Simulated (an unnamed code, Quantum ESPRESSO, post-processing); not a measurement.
Records of electronic-structure calculations.

### C chain with one atom pushed 0.5 Å aside at constant bond length: ballistic transmission

The cell holds 13 atoms: 13 C. Its edges and angles: a = 7.500 Å, b = 7.500 Å, c = 16.437 Å, α = 90.0°, β = 90.0°, γ = 90.0°. Regions: left lead, 6 atoms (6 C); channel, 1 atom (1 C); right lead, 6 atoms (6 C). Vacuum lies along a and b. The structure is stacked along c, and the current runs across the ab planes.

* method: plane-wave DFT, PBE, GBRV ultrasoft pseudopotentials (and 3 further levels or steps)
* program: Quantum ESPRESSO 7.5, the unnamed code and post-processing
* settings of one run: cutoff 34 Ry, smearing, Marzari-Vanderbilt smearing, smearing width 0.01 Ry, SCF threshold 1.00e-7 Ry, gbrv-pbe-1.5 potentials, 1×1×3 k-mesh, mpi ranks 2, pools 1, omp threads 1
* notes: The geometry is as built, not relaxed, and the leads are short.
* conductance by pwcond, in doubt: 1.96 G₀
* conductance by the unnamed code: 1.96 G₀

pwcond (PBE, GBRV ultrasoft) gives 1.96 G₀ and the unnamed code (PAW) 1.96 G₀ a cell at the Fermi level; the pwcond value is in doubt, since its lead loses channels near the Fermi level. No independent third code was run.

Measured cost of this study's runs, whether or not they are used above (PBE, C, 13 atoms), on shared hosts:

| program | run | k-mesh | cutoff | hardware | runs | wall time |
| --- | --- | --- | --- | --- | --- | --- |
| unnamed code | SCF and transmission | 1×1×4 | 420 eV | 2 threads of Arm Neoverse V1 | 1 | 18 s |

Each time is that of one step. Some steps read the files of earlier runs, which need not all be listed here.

[Hosts, paths, dates, database ids (printed as entryN), source tags and the programs' standing remarks are cut or masked in the printed files.]

[Maps of the electrostatic potential energy from the unnamed code leave out the sawtooth potential of an applied field or a dipole correction, so their vacuum need not be flat; planar profiles and work functions include it.]
